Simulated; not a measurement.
# Gap series from Al(111) / 3.5 Å vacuum / Al(111), part 2 of 2

Aim: how fast does the conductance fall with the vacuum gap, starting from Al(111) / 3.5 Å vacuum / Al(111)?

unnamed code; plane-wave DFT, PBE, PAW files; density and current solved under bias between two reservoirs (Landauer), atoms on ideal sites.

So far, voltage drop at 0.25 V (V): step 2 (the sweep at 3.5 Å) 0.129; step 3 (another cell, gap 4.5 A, plane to plane) 0.219.

### Step 4. The sweep at 5.5 Å, gap 5.5 A, plane to plane

The electrodes are moved to 5.5 Å; the physical settings stay.

The cell differs from the one that the last finished run ended in (c 65.242 → 66.242 Å).

Input file input.yaml:

```yaml
crystal:
  lattice:
    - [2.862347037, 0.0, 0.0]
    - [-1.4311735185, 2.4788652485, 0.0]
    - [0.0, 0.0, 66.2419313834]
  atoms:
    - { symbol: Al, position: [0.0, 0.0, 0.1056732473] }
    - { symbol: Al, position: [0.3333333333, 0.6666666667, 0.1409544736] }
    - { symbol: Al, position: [0.6666666667, 0.3333333333, 0.1762356999] }
    - { symbol: Al, position: [0.0, 0.0, 0.2115169261] }
    - { symbol: Al, position: [0.3333333333, 0.6666666667, 0.2467981524] }
    - { symbol: Al, position: [0.6666666667, 0.3333333333, 0.2820793787] }
    - { symbol: Al, position: [0.0, 0.0, 0.3173606049] }
    - { symbol: Al, position: [0.3333333333, 0.6666666667, 0.3526418312] }
    - { symbol: Al, position: [0.6666666667, 0.3333333333, 0.3879230574] }
    - { symbol: Al, position: [0.0, 0.0, 0.4232042837] }
    - { symbol: Al, position: [0.3333333333, 0.6666666667, 0.45848551] }
    - { symbol: Al, position: [0.0, 0.0, 0.54151449] }
    - { symbol: Al, position: [0.3333333333, 0.6666666667, 0.5767957163] }
    - { symbol: Al, position: [0.6666666667, 0.3333333333, 0.6120769426] }
    - { symbol: Al, position: [0.0, 0.0, 0.6473581688] }
    - { symbol: Al, position: [0.3333333333, 0.6666666667, 0.6826393951] }
    - { symbol: Al, position: [0.6666666667, 0.3333333333, 0.7179206213] }
    - { symbol: Al, position: [0.0, 0.0, 0.7532018476] }
    - { symbol: Al, position: [0.3333333333, 0.6666666667, 0.7884830739] }
    - { symbol: Al, position: [0.6666666667, 0.3333333333, 0.8237643001] }
    - { symbol: Al, position: [0.0, 0.0, 0.8590455264] }
    - { symbol: Al, position: [0.3333333333, 0.6666666667, 0.8943267527] }
kpoints:
  mp_grid: { grid: [8, 8, 1] }
hamiltonian:
  xc: pbe
scf:
  occupations: { method: fermi_dirac, width: 0.1 }
  max_iter: 80
output:
  current_voltage:
    leads: [[4, 5], [15, 16]]
    bias: [0.25, 0.5, 1.0]
    kmesh: [18, 18]
    de: 0.036
    electrode_ends: [10, 11]
  write_potential: true
  write_density: true
  volumetric_format: npy
```

On the command line:

```sh
> dft run input.yaml --threads 8 --pin off --max-ram 14336MiB --backend cpu --events-out ev --progress --plain --runs-dir out
```

Numbers of over 12 decimals in the logs are rounded to 6 here.

Log:

```text
[...]
Crystal: 22 atoms, lattice volume = 470.011 Å³
Basis set: ecut = 420 eV, 9221 PW (Γ)
Bands: 55, of which v1, the nominal top of the filled ones, is band 33 counted from 1 (32 counted from 0)
Symmetry: 12 space group operations
[...]
k-points: 10 of 64
[...]
k-point 2: bands = [... 29 lower, 6.1674, 6.9362, 7.0110, 7.3772, 7.4343, 7.7167, 7.7180, 7.8275, ... 18 higher]
  k-point 9: bands = [... 29 lower, 3.9859, 4.1005, 4.1035, 4.1527, 4.1537, 4.3719, 4.3719, 4.5664, ... 18 higher]
--- Current–voltage curve ---
[...]
electrodes : end at 30.37 and 35.87 Å
  density    : 95 bands, filled at a thermal energy of 1.000e-1 eV; current at 300 K
[...]
At 0 V the conductance is 2.5419e-6 S, 3.5824e13 S/m².
[key lines of the parts left out:]
SCF converged after 6 iterations
Free energy (F): -11823.659138 eV
Fermi energy:    5.187114 eV
```

It took 83 s on 8 threads of Intel Xeon Platinum 8488C (Sapphire Rapids), shared host; peak memory 2.5 GiB; 8.6 min of CPU time.

This step gave:

| Quantity | Value |
| --- | --- |
| free energy | -11823.6591 eV |
| energy at zero smearing | -11823.5063 eV |
| Fermi energy | 5.187 eV |
| conductance at 0 V | 3.58e13 S/m² |
| conductance at 0 V per cell | 0.03281 G₀ |
| current at 0.25 V | 5.71e-7 A |
| voltage drop at 0.25 V | 0.2446 V |
| current at 0.5 V | 1.17e-6 A |
| voltage drop at 0.5 V | 0.4897 V |
| current at 1 V | 2.37e-6 A |
| voltage drop at 1 V | 0.9810 V |
| I/V at the lowest positive bias, per cell | 0.02947 G₀ |

Cell area 7.095 Å². Table of current through one cell, I by bias:

```csv
bias (V),"current through one cell, I (μA)"
0.000,0
0.250,0.571
0.500,1.17
1.000,2.37
```

I/V at 0.25 V is 0.02947 G0 per cell, against 0.1634 at 4.5 Å.

### Step 5. Gap of 6.5 Å, plane to plane

The electrodes are moved to 6.5 Å; the physical settings stay.

The cell differs from the one that the last finished run ended in (c 66.242 → 67.242 Å).

Input file input.yaml:

```yaml
crystal:
  lattice:
    - [2.862347037, 0.0, 0.0]
    - [-1.4311735185, 2.4788652485, 0.0]
    - [0.0, 0.0, 67.2419313834]
  atoms:
    - { symbol: Al, position: [0.0, 0.0, 0.1041017094] }
    - { symbol: Al, position: [0.3333333333, 0.6666666667, 0.1388582448] }
    - { symbol: Al, position: [0.6666666667, 0.3333333333, 0.1736147802] }
    - { symbol: Al, position: [0.0, 0.0, 0.2083713156] }
    - { symbol: Al, position: [0.3333333333, 0.6666666667, 0.243127851] }
    - { symbol: Al, position: [0.6666666667, 0.3333333333, 0.2778843864] }
    - { symbol: Al, position: [0.0, 0.0, 0.3126409219] }
    - { symbol: Al, position: [0.3333333333, 0.6666666667, 0.3473974573] }
    - { symbol: Al, position: [0.6666666667, 0.3333333333, 0.3821539927] }
    - { symbol: Al, position: [0.0, 0.0, 0.4169105281] }
    - { symbol: Al, position: [0.3333333333, 0.6666666667, 0.4516670635] }
    - { symbol: Al, position: [0.0, 0.0, 0.5483329365] }
    - { symbol: Al, position: [0.3333333333, 0.6666666667, 0.5830894719] }
    - { symbol: Al, position: [0.6666666667, 0.3333333333, 0.6178460073] }
    - { symbol: Al, position: [0.0, 0.0, 0.6526025427] }
    - { symbol: Al, position: [0.3333333333, 0.6666666667, 0.6873590781] }
    - { symbol: Al, position: [0.6666666667, 0.3333333333, 0.7221156136] }
    - { symbol: Al, position: [0.0, 0.0, 0.756872149] }
    - { symbol: Al, position: [0.3333333333, 0.6666666667, 0.7916286844] }
    - { symbol: Al, position: [0.6666666667, 0.3333333333, 0.8263852198] }
    - { symbol: Al, position: [0.0, 0.0, 0.8611417552] }
    - { symbol: Al, position: [0.3333333333, 0.6666666667, 0.8958982906] }
kpoints:
  mp_grid: { grid: [8, 8, 1] }
hamiltonian:
  xc: pbe
scf:
  occupations: { method: fermi_dirac, width: 0.1 }
  max_iter: 80
output:
  current_voltage:
    leads: [[4, 5], [15, 16]]
    bias: [0.25, 0.5, 1.0]
    kmesh: [18, 18]
    de: 0.036
    electrode_ends: [10, 11]
  write_potential: true
  write_density: true
  volumetric_format: npy
```

Log:

```text
[...]
Crystal: 22 atoms, lattice volume = 477.107 Å³
Basis set: ecut = 420 eV, 9381 PW (Γ)
Bands: 55, of which v1, the nominal top of the filled ones, is band 33 counted from 1 (32 counted from 0)
Symmetry: 12 space group operations
[...]
k-points: 10 of 64
[...]
k-point 2: bands = [... 29 lower, 6.0010, 6.8195, 6.8554, 7.2534, 7.2831, 7.5808, 7.5814, 7.7100, ... 18 higher]
  k-point 9: bands = [... 29 lower, 3.8496, 3.9652, 3.9658, 4.0168, 4.0169, 4.2356, 4.2356, 4.4300, ... 18 higher]
--- Current–voltage curve ---
[...]
electrodes : end at 30.37 and 36.87 Å
  density    : 95 bands, filled at a thermal energy of 1.000e-1 eV; current at 300 K
[...]
At 0 V the conductance is 5.4792e-7 S, 7.7223e12 S/m².
[key lines of the parts left out:]
SCF converged after 6 iterations
Free energy (F): -11823.650431 eV
Fermi energy:    5.050681 eV
```

Run time: 80 s. Hardware: 8 threads; peak memory 2.5 GiB.

Numbers from this step:

| Item | Value |
| --- | --- |
| free energy | -11823.6504 eV |
| energy at zero smearing | -11823.4971 eV |
| Fermi energy | 5.051 eV |
| conductance at 0 V | 7.72e12 S/m² |
| conductance at 0 V per cell | 0.007072 G₀ |
| current at 0.25 V | 8.73e-8 A |
| voltage drop at 0.25 V | 0.2482 V |
| current at 0.5 V | 1.78e-7 A |
| voltage drop at 0.5 V | 0.4966 V |
| current at 1 V | 3.66e-7 A |
| voltage drop at 1 V | 0.9936 V |
| I/V at the lowest positive bias, per cell | 0.004508 G₀ |

Cell area 7.095 Å². The current through one cell, I by bias:

```csv
bias (V),"current through one cell, I (nA)"
0.000,0
0.250,87.3
0.500,178
1.000,366
```

I/V at 0.25 V is 0.004508 G0 per cell, against 0.02947 at 5.5 Å. The conductance at 0 V is 1.6 times that: the program adds narrow levels between its energy steps, which lift the value at 0 V over the thermal mean of the listed points, 0.0046, and weigh less under bias.

By hand for the two widest gaps: β = ln(0.0295/0.00451) / (6.5 − 5.5) Å = 1.88 Å⁻¹, and ħ²β²/8m = 0.9525 eV Å² × β² = 3.36 eV.

### Step 6. Cost and result by level

Times are for 8 threads of Intel Xeon Platinum 8488C (Sapphire Rapids), shared host. The series side by side:

```csv
no.,"gap (A, plane to plane)","I/V at the lowest positive bias, per cell (G₀)",current at 0.25 V (A),current at 0.5 V (A),time,memory (GiB)
1,3.5,0.6076,1.18e-5,2.34e-5,86 s,2.5
2,4.5,0.1634,3.16e-6,6.46e-6,84 s,2.5
3,5.5,0.02947,5.71e-7,1.17e-6,83 s,2.5
4,6.5,0.004508,8.73e-8,1.78e-7,80 s,2.5
```

The runs together. The transmission per spin at 0 V, zone mean by energy, zero at the Fermi level:

```csv
energy (eV),3.5,4.5,5.5,6.5
-0.288,0.629,0.152,0.0245,0.00337
-0.252,0.617,0.154,0.0244,0.00346
-0.216,0.607,0.151,0.0248,0.00357
-0.180,0.605,0.152,0.0253,0.00370
-0.144,0.621,0.154,0.0260,0.00384
-0.108,0.600,0.154,0.0266,0.00398
-0.072,0.598,0.156,0.0272,0.00412
-0.036,0.595,0.157,0.0279,0.00427
0.000,0.606,0.162,0.0290,0.00445
0.036,0.628,0.165,0.0649,0.00511
0.072,0.634,0.177,0.0304,0.00478
0.108,0.636,0.171,0.0344,0.00528
0.144,0.644,0.173,0.0320,0.00515
0.180,0.622,0.175,0.0326,0.00533
0.216,0.623,0.177,0.0335,0.00554
0.252,0.636,0.217,0.0346,0.00576
0.288,0.653,0.187,0.0660,0.00616
```

### Step 7. Outcome

```json
{"I/V at 0.25 V, gap 3.5 Å": "0.6076 G0 per cell", "I/V at 0.25 V, gap 4.5 Å": "0.1634 G0 per cell", "I/V at 0.25 V, gap 5.5 Å": "0.02947 G0 per cell", "I/V at 0.25 V, gap 6.5 Å": "0.004508 G0 per cell", "decay constant β over all gaps": "1.64 Å⁻¹", "decay constant β between the two widest gaps": "1.88 Å⁻¹", "apparent barrier ħ²β²/8m from the widest gaps": "3.36 eV"}
```

Between the two widest gaps the current (at 0.25 V) falls by a factor of 6.5 per ångström (β = 1.9 Å⁻¹), an apparent barrier of 3.4 eV. The gaps are counted from plane to plane of nuclei. Over all gaps β is 1.6 Å⁻¹, lower, since the current saturates towards contact (0.61 G0 per cell at 3.5 Å). An apparent barrier under the work function is expected while the two surface potentials overlap. The conductance at 0 V is 1.6 times I/V at 6.5 Å. At 6.5 Å the program adds narrow levels between its energy steps, which lift the value at 0 V over the thermal mean of the listed points, 0.0046, and weigh less under bias. The decay is taken from the current. At 1 V the share of the bias that falls between the cuts in the two leads rises from 55 % at 3.5 Å to 99.4 % at 6.5 Å. On every other k-point the current at 4.5 Å differs by up to 3.2 % (at 0.25 V), a sign, though no proof, that the mesh serves.

[Logs are printed without paths, hosts, clocks, repeated set-up lines and the standing remarks that a program may print on its own settings, such as how far it seeks lower states.]

[Hosts, paths, dates, database ids (printed as entryN), source tags and the programs' standing remarks are cut or masked in the printed files.]
